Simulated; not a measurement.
# Pd/LiH/Pd: point defects in the barrier, part 4 of 7

Wanted: T(E) and conductance of Pd/LiH/Pd with and without defects. Both electrodes are Pd fcc(001) sqrt2 x sqrt2; the barrier is LiH rock salt(001) sqrt2 x sqrt2 (non-polar). In the first transport cell, after relaxation, the nearest pair of electrode and barrier is Pd–Li at 2.82 Å, along the normal, at the lower face and Pd–Li at 2.82 Å, along the normal, at the upper one. The defect repeats every 4.0 Å in its plane, so the defects form a dense ordered sheet. All share a net of side 4.01 Å, which strains the lower electrode by +1.8 % and the barrier by +0.0 %, against typed lattice constants near PBE's. The first steps treat the bulk electrodes alone.

PBE DFT, plane waves, PAW files (the session's first sound run).

So far, transmission at the Fermi level (a spin, zone mean): step 4 (transmission over a wide range of energy, inserted clean, gap between the …) 0.114; step 5 (conductance on a fine mesh, inserted clean, gap between the electrodes 11.59 Å) 0.110. Also channels of the lower lead: step 4 3.02; step 5 2.94.

## (6) Relaxing the interfaces, 31 atoms, inserted Li vacancy in the middle

This step: PBE DFT, plane waves, PAW files.

System of this step: Pd/LiH/Pd with Li vacancy in the middle. The cell holds 31 atoms: 16 Pd, 8 H and 7 Li. Cell: a = 4.010 Å, b = 4.010 Å, c = 39.128 Å, α = 90.0°, β = 90.0°, γ = 90.0°. Vacuum lies along c.

The lattice around the defect needs a relaxation of its own. A short slab in vacuum serves: only the barrier and the layers next to it are taken over, and later cells can add or drop layers in the barrier's middle. The dipole correction removes the field that unlike faces would set up across the vacuum.

input.yaml

```yaml
crystal:
  lattice:
    - [4.01, 0.0, 0.0]
    - [0.0, 4.01, 0.0]
    - [0.0, 0.0, 39.128]
  atoms:
    - { symbol: Pd, position: [0.5, 0.0, 0.2044571662] }
    - { symbol: Pd, position: [0.0, 0.5, 0.2044571662] }
    - { symbol: Pd, position: [0.0, 0.0, 0.2541785933] }
    - { symbol: Pd, position: [0.5, 0.5, 0.2541785933] }
    - { symbol: Pd, position: [0.5, 0.0, 0.3039000204] }
    - { symbol: Pd, position: [0.0, 0.5, 0.3039000204] }
    - { symbol: Pd, position: [0.0, 0.0, 0.3536214476] }
    - { symbol: Pd, position: [0.5, 0.5, 0.3536214476] }
    - { symbol: H, position: [0.5, 0.0, 0.4231368841] }
    - { symbol: H, position: [0.0, 0.5, 0.4231368841] }
    - { symbol: Li, position: [0.0, 0.0, 0.4231368841] }
    - { symbol: Li, position: [0.5, 0.5, 0.4231368841] }
    - { symbol: H, position: [0.0, 0.0, 0.4743789614] }
    - { symbol: H, position: [0.5, 0.5, 0.4743789614] }
    - { symbol: Li, position: [0.5, 0.0, 0.4743789614] }
    - { symbol: Li, position: [0.0, 0.5, 0.4743789614] }
    - { symbol: H, position: [0.5, 0.0, 0.5256210386] }
    - { symbol: H, position: [0.0, 0.5, 0.5256210386] }
    - { symbol: Li, position: [0.5, 0.5, 0.5256210386] }
    - { symbol: H, position: [0.0, 0.0, 0.5768631159] }
    - { symbol: H, position: [0.5, 0.5, 0.5768631159] }
    - { symbol: Li, position: [0.5, 0.0, 0.5768631159] }
    - { symbol: Li, position: [0.0, 0.5, 0.5768631159] }
    - { symbol: Pd, position: [0.5, 0.0, 0.6463785524] }
    - { symbol: Pd, position: [0.0, 0.5, 0.6463785524] }
    - { symbol: Pd, position: [0.0, 0.0, 0.6960999796] }
    - { symbol: Pd, position: [0.5, 0.5, 0.6960999796] }
    - { symbol: Pd, position: [0.5, 0.0, 0.7458214067] }
    - { symbol: Pd, position: [0.0, 0.5, 0.7458214067] }
    - { symbol: Pd, position: [0.0, 0.0, 0.7955428338] }
    - { symbol: Pd, position: [0.5, 0.5, 0.7955428338] }
kpoints:
  mp_grid: { grid: [6, 6, 1] }
scf:
  occupations: { method: fermi_dirac, width: 0.1 }
  max_iter: 150
hamiltonian:
  xc: pbe
efield:
  axis: 3
  dipole_correction: true
relax:
  f_tol: 0.04
  max_steps: 60
output:
  forces: true
```

The run is started by

```console
dft run input.yaml --threads 8 --pin off --max-ram 40960MiB --backend cuda --events-out ev --progress --plain --runs-dir out --max-vram 78GiB
```

Numbers of over 12 decimals in the logs are rounded to 6 here.

What it wrote:

```text
[...]
Crystal: 31 atoms, lattice volume = 629.182 Å³
Basis set: ecut = 420 eV, 12291 PW (Γ), exchange–correlation on 54×54×540 points (8 copies of the dense FFT grid, shifted against one another)
Bands: 191, of which v1, the nominal top of the filled ones, is band 159 counted from 1 (158 counted from 0)
Symmetry: 8 space group operations
[...]
k-points: 10 of 36
[...]
SCF iter   1: F=—  HF=-113123.059618 eV  |F-HF|=—  |Δ(HF+E_count)|=         —  Δρ=1.12e-2  dr2=7.44e0  ethr=1.77e-3  p=0.002 e·Å  D=5.39e-4 V/Å  ΔV_dip=-0.02 eV  dr2_dipole=1.93e0  V_vac-E_F(+/−)=4.75/4.77 eV  ⟨swp⟩=6.1  Hψ=7412  notcnv=0  defer=52
[...]
SCF iter   2: F=—  HF=-113122.941524 eV  |F-HF|=—  |Δ(HF+E_count)|=   1.18e-1  Δρ=6.61e-3  dr2=7.98e-1  ethr=1.77e-3  p=-0.000 e·Å  D=-6.81e-5 V/Å  ΔV_dip=0.00 eV  dr2_dipole=2.38e-3  V_vac-E_F(+/−)=5.17/5.16 eV  ⟨swp⟩=2.0  Hψ=2250  notcnv=0  defer=143
[...]
SCF iter   8: F=-113122.905201 eV  HF=-113122.905225 eV  |F-HF|=2.45e-5  |Δ(HF+E_count)|=   2.30e-6  Δρ=4.27e-5  dr2=2.91e-5  ethr=1.26e-8  p=-0.000 e·Å  D=-1.30e-4 V/Å  ΔV_dip=0.01 eV  dr2_dipole=3.35e-8  V_vac-E_F(+/−)=5.09/5.08 eV  ⟨swp⟩=3.0  Hψ=6665  notcnv=0
SCF 1 converged in 8 iterations: F = -113122.905201 eV  dr2 = 2.91e-5
[...]
relax step   1: F+E_penalty+E_count = -113122.90520057 eV  Δ(F+E_penalty+E_count) = +0.000e0 eV  max|allowed force component| = 5.042e-1 eV/Å  Δτ_max = 0.0000 Å  (8 SCF iters, dr2 threshold 4.00e-5 eV, accepted)
[...]
SCF 2 converged in 8 iterations: F = -113123.180212 eV  dr2 = 7.78e-6
[...]
relax step   3: F+E_penalty+E_count = -113123.30100179 eV  Δ(F+E_penalty+E_count) = -1.208e-1 eV  max|allowed force component| = 4.472e-1 eV/Å  Δτ_max = 0.1952 Å  (7 SCF iters, dr2 threshold 1.38e-5 eV, accepted)
[...]
SCF 5 converged in 6 iterations: F = -113123.540980 eV  dr2 = 7.66e-5
[...]
relax step   6: F+E_penalty+E_count = -113123.70323253 eV  Δ(F+E_penalty+E_count) = -1.623e-1 eV  max|allowed force component| = 7.415e-1 eV/Å  Δτ_max = 0.1952 Å  (6 SCF iters, dr2 threshold 1.00e-4 eV, accepted)
[...]
relax step   9: F+E_penalty+E_count = -113124.28111923 eV  Δ(F+E_penalty+E_count) = -1.743e-1 eV  max|allowed force component| = 6.738e-1 eV/Å  Δτ_max = 0.1950 Å  (6 SCF iters, dr2 threshold 1.00e-4 eV, accepted)
[...]
SCF 11 converged in 6 iterations: F = -113124.498072 eV  dr2 = 3.59e-5
[...]
relax step  12: F+E_penalty+E_count = -113124.55054227 eV  Δ(F+E_penalty+E_count) = -5.247e-2 eV  max|allowed force component| = 9.450e-2 eV/Å  Δτ_max = 0.2000 Å  (8 SCF iters, dr2 threshold 2.10e-5 eV, accepted)
[...]
SCF 14 converged in 9 iterations: F = -113124.558240 eV  dr2 = 7.50e-8
[...]
Fermi energy:    5.441063 eV
Dipole field:    D = 0.001585 V/Å  (p = 0.005513 e·Å, saw-weighted, corrected)
Work function:   Φ+ = 5.0233 eV   Φ− = 5.0854 eV
Levels:          The Fermi level and band energies are counted from a zero that moves with the ramp; work functions are not
[...]
--- Forces (eV/Å), atoms counted from 1 ---
  atom   1  Pd     0.00000000     0.00000000     0.00059373
  atom   2  Pd     0.00000000     0.00000000     0.00059373
  atom   3  Pd     0.00000000     0.00000000     0.00036821
  atom   4  Pd     0.00000000     0.00000000     0.00050443
  atom   5  Pd    -0.00000000     0.00000000     0.00027652
  atom   6  Pd    -0.00000000     0.00000000     0.00027652
  atom   7  Pd    -0.00000000     0.00000000    -0.00000862
  atom   8  Pd     0.00000000     0.00000000    -0.00110261
  atom   9  H      0.00000000     0.00000000     0.00239885
  atom  10  H      0.00000000     0.00000000     0.00239885
  atom  11  Li     0.00000000     0.00000000     0.00001649
  atom  12  Li     0.00000000     0.00000000     0.00118039
  atom  13  H      0.00000000     0.00000000     0.00210173
  atom  14  H     -0.00000000     0.00000000    -0.00038457
  atom  15  Li     0.00000000     0.00000000    -0.00108747
  atom  16  Li    -0.00000000     0.00000000    -0.00108747
  atom  17  H     -0.00000000     0.00000000     0.00506639
  atom  18  H      0.00000000     0.00000000     0.00506639
  atom  19  Li    -0.00000000     0.00000000     0.01003560
  atom  20  H      0.00000000     0.00000000     0.00374652
  atom  21  H      0.00000000     0.00000000    -0.00517519
  atom  22  Li     0.00000000     0.00000000    -0.00456718
  atom  23  Li     0.00000000     0.00000000    -0.00456718
  atom  24  Pd    -0.00000000     0.00000000    -0.00244859
  atom  25  Pd     0.00000000     0.00000000    -0.00244859
  atom  26  Pd    -0.00000000     0.00000000    -0.00907250
  atom  27  Pd    -0.00000000     0.00000000     0.00499464
  atom  28  Pd     0.00000000     0.00000000    -0.00200968
  atom  29  Pd     0.00000000     0.00000000    -0.00200968
  atom  30  Pd     0.00000000     0.00000000    -0.00233513
  atom  31  Pd    -0.00000000     0.00000000    -0.00129635
  max |Σ_I F_I| component: 1.82e-5 eV/Å
--- Relaxed structure (14 steps of the walk, 14 accepted, 0 SCFs on fresh bases) ---
  F+E_penalty+E_count = -113124.55823955 eV   max|allowed force component| = 1.004e-2 eV/Å
  atoms:
    - { symbol: Pd, position: [0.5, 0.0, 0.210506] }
    - { symbol: Pd, position: [0, 0.5, 0.210506] }
    - { symbol: Pd, position: [0, 0.0, 0.258837] }
    - { symbol: Pd, position: [0.5, 0.5, 0.258836] }
    - { symbol: Pd, position: [0.5, 0.0, 0.307432] }
    - { symbol: Pd, position: [0, 0.5, 0.307432] }
    - { symbol: Pd, position: [0, 0.0, 0.355835] }
    - { symbol: Pd, position: [0.5, 0.5, 0.356313] }
    - { symbol: H, position: [0.5, 0.0, 0.420142] }
    - { symbol: H, position: [0, 0.5, 0.420142] }
    - { symbol: Li, position: [0, 0.0, 0.423865] }
    - { symbol: Li, position: [0.5, 0.5, 0.425754] }
    - { symbol: H, position: [0, 0.0, 0.469596] }
    - { symbol: H, position: [0.5, 0.5, 0.475003] }
    - { symbol: Li, position: [0.5, 0.0, 0.477320] }
    - { symbol: Li, position: [0, 0.5, 0.477320] }
    - { symbol: H, position: [0.5, 0.0, 0.526575] }
    - { symbol: H, position: [0, 0.5, 0.526575] }
    - { symbol: Li, position: [0.5, 0.5, 0.523948] }
    - { symbol: H, position: [0, 0.0, 0.633465] }
    - { symbol: H, position: [0.5, 0.5, 0.577226] }
    - { symbol: Li, position: [0.5, 0.0, 0.571107] }
    - { symbol: Li, position: [0, 0.5, 0.571107] }
    - { symbol: Pd, position: [0.5, 0.0, 0.636554] }
    - { symbol: Pd, position: [0, 0.5, 0.636554] }
    - { symbol: Pd, position: [0, 0.0, 0.686869] }
    - { symbol: Pd, position: [0.5, 0.5, 0.687669] }
    - { symbol: Pd, position: [0.5, 0.0, 0.736309] }
    - { symbol: Pd, position: [0, 0.5, 0.736309] }
    - { symbol: Pd, position: [0, 0.0, 0.784830] }
    - { symbol: Pd, position: [0.5, 0.5, 0.784443] }
```

It took 11 s on 1 × NVIDIA GB200 with 8 threads of Arm Neoverse V2, shared host; peak memory 1.2 GiB; 33 s of CPU time.

Step by step:

```
step  energy less that of the first step (eV)  largest force component (eV/Å)
   1                                   0.0000                          0.5042
   2                                  -0.2750                          0.4691
   3                                  -0.3958                          0.4472
   4                                  -0.5075                          0.4859
   5                                  -0.6358                          0.5876
   6                                  -0.7980                          0.7415
   7                                  -0.9946                          0.8534
   8                                  -1.2016                          0.8302
   9                                  -1.3759                          0.6738
  10                                  -1.5039                          0.4691
  11                                  -1.5929                          0.2608
  12                                  -1.6453                          0.0945
  13                                  -1.6521                          0.0481
  14                                  -1.6530                          0.0100
```

Forces are held to the 8 operations that the run works with; a distortion that breaks them can't arise in this run.

The atoms that moved most (Å):

```
atom     dx     dy      dz  length
 H20  0.000  0.000   2.215   2.215
Pd31  0.000  0.000  -0.434   0.434
Pd30  0.000  0.000  -0.419   0.419
Pd24  0.000  0.000  -0.384   0.384
Pd25  0.000  0.000  -0.384   0.384
Pd28  0.000  0.000  -0.372   0.372
Pd29  0.000  0.000  -0.372   0.372
Pd26  0.000  0.000  -0.361   0.361
```

Numbers from this step:

```yaml
free_energy: -113124.5582 eV
fermi_energy: 5.441 eV
work_function_upper_face: 5.023 eV
work_function_lower_face: 5.085 eV
dipole_moment: 0.005513 e·Å
dipole_field: 0.001585 V/Å
```

The largest force component on a free atom ends at 0.010 eV/Å. The work functions of the outer faces are 5.09 and 5.02 eV.

[end of part 4 of 7]

[Logs are printed without paths, hosts, clocks, repeated set-up lines and the standing remarks that a program may print on its own settings, such as how far it seeks lower states.]

[Hosts, paths, dates, database ids (printed as entryN), source tags and the programs' standing remarks are cut or masked in the printed files.]
